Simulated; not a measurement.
The system is linear Pt chain.

The cell holds 1 atom: 1 Pt. Its edges and angles: a = 7.500 Å, b = 7.500 Å, c = 2.324 Å, α = 90.0°, β = 90.0°, γ = 90.0°. Vacuum lies along a and b. The structure's axis is c.

```xyz
1
Lattice="7.5000 0.0000 0.0000 0.0000 7.5000 0.0000 0.0000 0.0000 2.3244" Properties=species:S:1:pos:R:3
Pt    3.7500    3.7500    0.0000
```

Method: DFT r2SCAN, plane waves, PAW; channels and complex bands of a perfect chain. Run with cutoff 500 eV, 1×1×35 k-mesh, smearing width 0.05 eV. Spin-orbit coupling is left out.

Question: Predict the electronic bands.

An even count of 18 valence electrons could fill 9 bands, but bands overlap in energy here, so the system is a metal. Of the bands kept, 2 cross the Fermi level on this path.

Electronic bands along the path, in eV, zero at the Fermi level:

```
  point  band 6  band 7  band 8  band 9  band 10  band 11  band 12  band 13
      Γ   -1.92   -1.79   -1.79    1.07     1.07     3.85     3.85     6.03
halfway   -2.41   -2.41   -1.21   -1.20    -0.58     6.79     6.79     7.73
      Z   -4.47   -0.55   -0.55    0.36     5.65    10.10    11.14    11.14
```

The electronic bands as a text plot (rows in eV, shown from -7.4 to 6.0 only):

```
    5.8 |                  *****                               **
    5.2 |              ****                                 ***
    4.6 |         *****                                  ***
    4.1 |*********                                     **
    3.5 |                                            **
    3.0 |                                           *
    2.4 |                                          *
    1.8 |                                        **
    1.3 |**                                   ***
    0.7 |  *******                          **
    0.2 |         ****                   ***         ************
   -0.4 |             ***            ****       ***** ***********
   -0.9 |                *****************************
   -1.5 |   *************************     **
   -2.1 |*********               ****  ***
   -2.6 |                            ***
   -3.2 |                           *   ******
   -3.7 |                        ***          ******
   -4.3 |                      **                   *************
   -4.8 |                   ***
   -5.4 |                ***
   -6.0 |              **
   -6.5 |          ****
   -7.1 |**********
         Γ                                                      Z
```

The run (SCF, transmission, bands and DOS, r2SCAN, Pt, 1 atom, k-mesh 1×1×35, cutoff 500 eV) took 9.9 s on 4 threads of Arm Neoverse V2, shared host.

[Logs are printed without paths, hosts, clocks, repeated set-up lines and the standing remarks that a program may print on its own settings, such as how far it seeks lower states.]

[Hosts, paths, dates, database ids (printed as entryN), source tags and the programs' standing remarks are cut or masked in the printed files.]
